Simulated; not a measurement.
# Mg2Ir (built on the sites of a database entry of Sr2Rh): vibrational entropy S against temperature, fitted and tested on a withheld row

System: Mg2Ir (built on the sites of a database entry of Sr2Rh), 2 Mg and 1 Ir in the cell, space group Fm-3m. Cell as run: a = 4.352, b = 4.352, c = 4.352 Å, angles 60.0, 60.0, 60.0°, 3 atoms. From the study “Lattice dynamics of Mg2Ir (built on the sites of a database entry of Sr2Rh)”.

Method: DFT PBEsol, scalar-relativistic, plane waves, PAW. Settings shared by all rows: cutoff 420 eV, 10×10×10 k-mesh, 2×2×2 q-mesh, Methfessel-Paxton occupations, smearing width 0.15 eV. The program's warnings: eigensolver not converged. The q mesh stands for a supercell only 8.7 Å across, so branches between the solved wavevectors are rough. The phonon runs are without spin polarisation, although the cell has an odd electron count. Spin-orbit coupling is left out, which can matter for the heavy elements here. A phonon run warned that its eigensolver left some bands unconverged in a pass. The starting cell was built on a prototype and not taken from a measurement, so the phase need not exist. These are harmonic frequencies at zero temperature: anharmonic shifts, linewidths and thermal expansion are left out.

Harmonic thermodynamic functions per atom, from the density of states. Interpolated from a 2×2×2 q mesh, rough between the solved points.

Computed values, one withheld:

| temperature (K) | vibrational entropy S (J/mol-atom/K) |
| --- | --- |
| 0 | 0.00 |
| 50 | 3.99 |
| 100 | 10.98 |
| 200 | 23.37 |
| 300 | 32.34 |
| 400 | 39.09 |
| 500 | 44.46 |
| 600 | 48.90 |
| 700 | ? |
| 800 | 55.96 |
| 900 | 58.87 |
| 1000 | 61.47 |

**Question.** Choose a law, fit it, and give the withheld vibrational entropy S (temperature = 700 K).

**Law.** At high temperature the harmonic entropy is S = 3R [ln(T/θ₀) + 1] + b/T², with kθ₀ the geometric mean of ħω, so S − 3R ln T is a straight line in 1/T² (3R = 24.943 J/(mol K), T in K). Only rows from 300 K up are used. In symbols, S − 3R ln T = c0 + c1 (10⁴/T²), with vibrational entropy S in J/mol-atom/K.

**Fit.** Least squares on 7 rows: the means are 0.0399084 for 10⁴/T² and -110.56 for S − 3R ln T; the sums about the means are Sxx = 0.00797109 and Sxy = 0.0707181. So c1 = Sxy/Sxx = 8.8718 and c0 = -110.56 − c1 × 0.0399084 = -110.914.

| temperature (K) | 10⁴/T² | S − 3R ln T | computed | fit | computed − fit |
| --- | --- | --- | --- | --- | --- |
| 300 | 0.11111 | -109.9317 | 32.34 | 32.343 | -0.003 |
| 400 | 0.0625 | -110.3575 | 39.09 | 39.088 | 0.002 |
| 500 | 0.04 | -110.5535 | 44.46 | 44.454 | 0.006 |
| 600 | 0.027778 | -110.6612 | 48.90 | 48.894 | 0.006 |
| 800 | 0.015625 | -110.7769 | 55.96 | 55.962 | -0.002 |
| 900 | 0.012346 | -110.8049 | 58.87 | 58.870 | 0.000 |
| 1000 | 0.01 | -110.8329 | 61.47 | 61.478 | -0.008 |

The intercept is 3R (1 − ln θ₀), so θ₀ = exp(1 − c0/3R) = 232 K, or 161 cm⁻¹.

**Prediction.** At temperature = 700 K, 10⁴/T² = 0.020408, the fit gives S − 3R ln T = -110.7329, so the law predicts 52.673 J/mol-atom/K. The computed value is 52.67 J/mol-atom/K, within one unit of its last digit of the prediction. The row lies between fitted rows, so this is an interpolation.

Run time: 21 s on 8 threads of Arm Neoverse V2, shared host (DFPT phonons, PBEsol, Mg2Ir, 3 atoms, k-mesh 10×10×10, cutoff 420 eV, q-mesh 2×2×2).

[Hosts, paths, dates, database ids (printed as entryN), source tags and the programs' standing remarks are cut or masked in the printed files.]
